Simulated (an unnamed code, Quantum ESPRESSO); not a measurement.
# O on fcc sites of Ir(111): the work function of the upper face at a withheld member of a series

Method. Quantum ESPRESSO 7.5, PBE, GBRV ultrasoft. Slabs of 3 layers, covered on the upper face; adsorbates and the top layer relax in a periodic cell, the rest is held (the clean slab relaxes both outer layers); a run under open boundaries (ESM, bc1) gives both vacuum levels. Cells of one to 9 surface sites carry the coverages, on meshes of like density; cold smearing of 0.02 Ry. The slabs take the lattice constants of the bulk relaxed by the same program. The series steps the coverage.

| coverage | work function of the upper face (eV) |
| --- | --- |
| 0 ML | 5.266 |
| 0.1111 ML | 5.522 |
| 0.1667 ML | 5.624 |
| 0.25 ML | 5.771 |
| 0.3333 ML | 6.007 |
| 0.5 ML | 6.060 |
| 0.6667 ML | 6.372 |
| 0.75 ML | 6.274 |

One more run was made and is withheld. What is the work function of the upper face at 1 ML?

**Fit.** The rows at 0.6667 ML and 0.75 ML give a slope of (6.274 − (6.372))/(0.75 − (0.6667)) = −1.176, so a straight line gives 5.980 eV. A parabola through these and the row at 0.5 ML gives 4.964 eV.

**The withheld run.** 6.444 eV. The line misses by −0.464 and the parabola by −1.480 eV. The line does better here.

**Limits.** Thin slabs, one site and one ordered pattern a coverage; no reconstruction or subsurface sites; meshes differ a little between cells.

Wall times in the study that this comes from, which may hold more runs than are used here (Quantum ESPRESSO's pw.x, PBE, 3 to 28 atoms, k-mesh 3×3×1 to 9×9×1, cutoff 40 Ry), all on 16 MPI ranks of Arm Neoverse V2, shared host:

| run | runs | wall time |
| --- | --- | --- |
| relaxation of atoms | 9 | 13 s to 14 min each |
| SCF | 9 | 6.7 s to 7.8 min each |
